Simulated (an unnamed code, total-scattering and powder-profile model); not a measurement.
# Reading a pair distribution function

The sample is crystalline KCr2Se4. Simulated PDF in the usual small-box form: Gaussian pair peaks weighted by bi bj/⟨b⟩² (atomic numbers for X-rays), the baseline −4πρ₀r, resolution damping and a Fourier cut at Qmax. Settings: neutron weights, Uiso Se 0.0082, Cr 0.0095, K 0.0081 Å², Qmax 40 Å⁻¹, Qdamp 0.01 Å⁻¹, Qbroad 0.01 Å⁻¹, δ₂ 2.5 Å², r up to 20.0 Å.

r in Å, G in Å⁻²: 0.90 -0.5, 1.05 -0.6, 1.20 -0.7, 1.35 -0.7, 1.50 -0.8, 1.65 -0.9, 1.80 -1.0, 1.95 -1.1, 2.10 -1.1, 2.25 -1.1, 2.40 0.2, 2.55 2.4, 2.70 0.0, 2.85 -1.2, 3.00 -0.9, 3.15 -0.3, 3.30 1.7, 3.45 1.2, 3.60 0.1, 3.75 3.6, 3.90 1.9, 4.05 -1.6, 4.20 -2.0, 4.35 -1.5, 4.50 -0.5, 4.65 0.4, 4.80 1.3, 4.95 1.0, 5.10 0.1, 5.25 -1.9, 5.40 -2.8, 5.55 -2.9, 5.70 -2.2, 5.85 0.3, 6.00 2.6, 6.15 2.7, 6.30 3.3, 6.45 2.3, 6.60 0.9, 6.75 -1.8, 6.90 -2.4, 7.05 -0.7, 7.20 0.0, 7.35 -1.8, 7.50 -0.9, 7.65 -0.1, 7.80 -1.4, 7.95 0.7, 8.10 3.6, 8.25 3.0, 8.40 0.3, 8.55 -1.7, 8.70 -1.8, 8.85 0.4, 9.00 2.0, 9.15 -0.3, 9.30 -2.2, 9.45 -1.7, 9.60 -0.5, 9.75 0.4, 9.90 1.4, 10.05 1.3, 10.20 -1.3, 10.35 0.0, 10.50 1.2, 10.65 -0.6, 10.80 -1.4, 10.95 -0.5, 11.10 2.0, 11.25 2.0, 11.40 0.0, 11.55 -1.9, 11.70 -0.6, 11.85 1.3, 12.00 0.1, 12.15 -1.3, 12.30 -0.4, 12.45 0.0, 12.60 -2.4, 12.75 -2.2, 12.90 0.8, 13.05 1.2, 13.20 -0.6, 13.35 -0.3, 13.50 2.9, 13.65 2.7, 13.80 -0.4, 13.95 -0.2, 14.10 0.7, 14.25 -0.8, 14.40 0.6, 14.55 2.7, 14.70 -1.5, 14.85 -3.6, 15.00 -0.7, 15.15 0.2, 15.30 -0.3, 15.45 0.8, 15.60 -0.4, 15.75 -1.6, 15.90 0.7, 16.05 0.4, 16.20 -0.5, 16.35 2.8, 16.50 3.0, 16.65 -0.9, 16.80 -1.4, 16.95 -0.8, 17.10 0.2, 17.25 3.2

**Question.** Assign the peaks at low r and give the coordination.

| maximum (Å) | G (Å⁻²) | heaviest pairs near it |
| --- | --- | --- |
| 2.54 | 2.4 | Se–Cr 2.516 to 2.577 Å, 3 per Se on average |
| 3.36 | 2.0 | Se–Se 3.395 Å, 3 per Se on average; Se–K 3.253 Å, 1.5 per Se on average |
| 3.79 | 4.0 | Se–Se 3.796 Å, 6 per Se on average |

Weights bi bj/⟨b⟩² an atom pair: Se–Se 1.70, Se–Cr 0.77, Se–K 0.78, Cr–Cr 0.35, Cr–K 0.36, K–K 0.36.

Further pairs under 3.3 Å, not among the heaviest above: Se–Se 2.990 Å, 0.5 per Se.

Some elements scatter nearly alike (Cr and K), so their split among the neighbours comes from the model, not from G(r).

Below the shortest distance G follows −4πρ₀r with ρ₀ = 0.0432 Å⁻³, a slope of -0.543 Å⁻³. The cut at Qmax adds ripples of period 2π/Qmax = 0.16 Å.

The structure:

Space group P-6m2 (no. 187), a = 3.7956 Å, c = 12.9838 Å.

| site | atom | x | y | z |
| --- | --- | --- | --- | --- |
| 2g | Se | 0 | 0 | 0.3849 |
| 2i | Se | 2/3 | 1/3 | 0.1851 |
| 2h | Cr | 1/3 | 2/3 | 0.2896 |
| 1a | K | 0 | 0 | 0 |

A made-up structure: cell and coordinates come from a PBE relaxation of a made-up starting structure.

Run time: 2.9 min on 4 threads of Arm Neoverse V2, shared host (unnamed code, cell relaxation, PBE, spin-polarised, KCr2Se4, 7 atoms, k-mesh 8×8×2, cutoff 420 eV).

[A formula made up here can match a known compound.]
